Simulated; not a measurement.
## A hypothetical structure for SrV

It takes space group Pm-3m (No. 221, cubic). Conventional cell: a = 3.923 Å, b = 3.923 Å, c = 3.923 Å, α = 90.00°, β = 90.00°, γ = 90.00°. Nearest to Sr lie 8 V at 3.40 Å. Nearest to V lie 8 Sr at 3.40 Å. Farther neighbours are not listed.

| Item | Value |
| --- | --- |
| method | DFT, PBEsol, plane-wave PAW, files of the set soft_1, scalar-relativistic, ferromagnetic start, cell and ions relaxed at zero pressure; PAW set soft_1 (and 1 further level or step) |
| program | unnamed code |
| settings of one run | cutoff 420 eV, 7×7×7 k-mesh, Fermi-Dirac occupations, smearing width 0.05 eV, collinear spin, PAW set soft 1, starting moments 0 2 μB |
| cost | 2 runs, 5.8 s in all on 4 threads of Arm Neoverse V1, shared host (the runs of this entry) |
| notes | The run is spin-polarised, with a total moment of 4.55 μB a cell (absolute 4.55). Bands cross the Fermi level, so it is a metal or semimetal at this level. |
| space group, relaxed | Pm-3m |
| conventional cell | a = 3.923, b = 3.923, c = 3.923 Å; α = 90.0°, β = 90.0°, γ = 90.0° |
| volume per atom | 30.19 Å³ (guess 30.19) |
| total moment | 4.55 μB in the cell of 2 atoms |

SrV relaxes to Pm-3m with a = 3.923, b = 3.923 and c = 3.923 Å. The guessed volume was near the relaxed one.

[Hosts, paths, dates, database ids (printed as entryN), source tags and the programs' standing remarks are cut or masked in the printed files.]
